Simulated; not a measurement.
Consider SiC wire along [110], 2 atoms a period, H-terminated.

The structure is that after relaxation.

The cell holds 6 atoms: 4 H, 1 Si and 1 C. Its edges and angles: a = 9.390 Å, b = 9.200 Å, c = 3.060 Å, α = 90.0°, β = 90.0°, γ = 90.0°. Vacuum lies along a and b. The structure's axis is c.

```xyz
6
Lattice="9.3900 0.0000 0.0000 0.0000 9.2000 0.0000 0.0000 0.0000 3.0601" Properties=species:S:1:pos:R:3
H     3.3919    5.8085    0.0000
Si    4.2780    4.6002    0.0000
C     5.3367    4.6002    1.5300
H     5.9873    3.7122    1.5300
H     5.9873    5.4883    1.5300
H     3.3919    3.3920    0.0000
```

Method: DFT PBE, plane waves, PAW; relaxation at a fixed period. Run with stretch 0.97, cutoff 420 eV, 1×1×20 k-mesh, smearing width 0.05 eV. Values taken over the cell's volume include its vacuum.

**Question.** What does the calculation give for the electronic bands?

The 12 valence electrons fill 6 bands exactly, which allows a gap. The path shows a direct gap of 4.76 eV (valence top at Γ, conduction bottom at Γ).

Electronic bands along the path, in eV, zero at the Fermi level:

```csv
point,band 3,band 4,band 5,band 6,band 7,band 8,band 9,band 10
Γ,-7.26,-4.31,-4.07,-2.37,2.39,3.18,3.56,3.76
halfway,-6.80,-4.89,-4.12,-4.03,3.18,3.82,4.56,4.68
Z,-6.20,-5.64,-4.67,-4.02,3.24,4.53,5.08,5.16
```

The electronic bands as a text plot (rows in eV, shown from -7.3 to 5.0 only):

```
    4.7 |+++++++++++++           ++++++++++++++++++++++++++++++++
    4.2 |++           +++++++++++++      ++++++++
    3.7 |++++++++++++++++++++++++++++++++
    3.2 |+++++++++++++++       ++++++++++++++++++++++++++++++++++
    2.7 |    ++++++++++++++++++
    2.2 |++++
    1.7 |
    1.1 |
    0.6 |
    0.1 |
   -0.4 |
   -0.9 |
   -1.4 |
   -1.9 |
   -2.4 |*******
   -2.9 |       *******
   -3.4 |              ******
   -3.9 |******************  ************************************
   -4.5 |**************************         *********************
   -5.0 |                          ******
   -5.5 |                                ************************
   -6.0 |                                                  ******
   -6.5 |                              ********************
   -7.0 |******************************
         Γ                                                      Z
```

Measured cost: 4 s on 8 threads of Intel Xeon Platinum 8488C (Sapphire Rapids), shared host (relaxation of atoms and bands, PBE, SiH4C, 6 atoms, k-mesh 1×1×20, cutoff 420 eV).

[Logs are printed without paths, hosts, clocks, repeated set-up lines and the standing remarks that a program may print on its own settings, such as how far it seeks lower states.]

[Hosts, paths, dates, database ids (printed as entryN), source tags and the programs' standing remarks are cut or masked in the printed files.]
